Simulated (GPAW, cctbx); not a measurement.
## What do these deviations say about the bonding?

ScBe2, Fd-3m (no. 227, origin choice 1), a = 6.7668 Å, b = 6.7668 Å, c = 6.7668 Å, α = 90.00°, β = 90.00°, γ = 90.00°.

| atom | mult. | x | y | z |
| --- | --- | --- | --- | --- |
| Sc1 | 8 | 0 | 0 | 0 |
| Be1 | 16 | 7/8 | 7/8 | 5/8 |

The start was made by putting kin elements into a known structure type; the compound need not exist, or be stable, in this form.

Absolute values of the static structure factors of the conventional cell from DFT (PBE, GPAW) against free spherical atoms, in electrons:

| hkl | d (Å) | free atoms | crystal |
| --- | --- | --- | --- |
| 111 | 3.907 | 76.48 | 75.55 |
| 022 | 2.392 | 118.76 | 117.91 |
| 131 | 2.040 | 93.09 | 93.23 |
| 222 | 1.953 | 28.92 | 28.29 |
| 040 | 1.692 | 73.11 | 73.82 |
| 133 | 1.552 | 54.13 | 54.15 |
| 242 | 1.381 | 88.01 | 87.99 |
| 333 | 1.302 | 72.00 | 71.86 |
| 151 | 1.302 | 72.00 | 72.21 |
| 044 | 1.196 | 103.14 | 103.10 |

**Question.** Which way does charge move, and which reflections show it best?

Project each element's phase sum on the total phase. At low angle |F| should rise if density moves to atoms that scatter in phase and fall if it moves to atoms that scatter against it.

| hkl | Sc in phase | Be in phase | change (e) | (%) |
| --- | --- | --- | --- | --- |
| 111 | +5.7 | -8.0 | -0.93 | -1.2 |
| 022 | +8.0 | 0.0 | -0.85 | -0.7 |
| 131 | +5.7 | +8.0 | +0.14 | +0.2 |
| 222 | 0.0 | +16.0 | -0.63 | -2.2 |
| 040 | +8.0 | -16.0 | +0.71 | +1.0 |
| 133 | +5.7 | -8.0 | +0.02 | 0.0 |
| 242 | +8.0 | 0.0 | -0.01 | 0.0 |
| 333 | +5.7 | +8.0 | -0.14 | -0.2 |

Low-angle reflections that set elements apart and change by more than 0.05 e: 111, 022 and 222. The real-space density gives Voronoi charges Sc +0.21, Be -0.10 e. The signs that these charges predict hold for 111 and 022 and fail for 222, so the simple rule can't give the direction here. The reflections see the density near the nuclei and the atoms' change of size and shape; Voronoi cells count what crosses the midplanes.

What the underlying runs cost (ScBe2), on shared hosts:

| program | run | level | atoms | k-mesh | cutoff | hardware | wall time |
| --- | --- | --- | --- | --- | --- | --- | --- |
| GPAW | relaxation | PBE | 6 | 5×5×5 | 570 eV | 4 MPI ranks of Arm Neoverse V1 | 23 s |
| GPAW | SCF and density | PBE | 6 | 6×6×6 | 450 eV | 4 MPI ranks of Arm Neoverse V1 | 9.7 s |
| cctbx | structure factors | – | – | – | – | 1 thread of Arm Neoverse V1 | 0.42 s |

Each time is that of one step. Some steps read the files of earlier runs, which need not all be listed here.
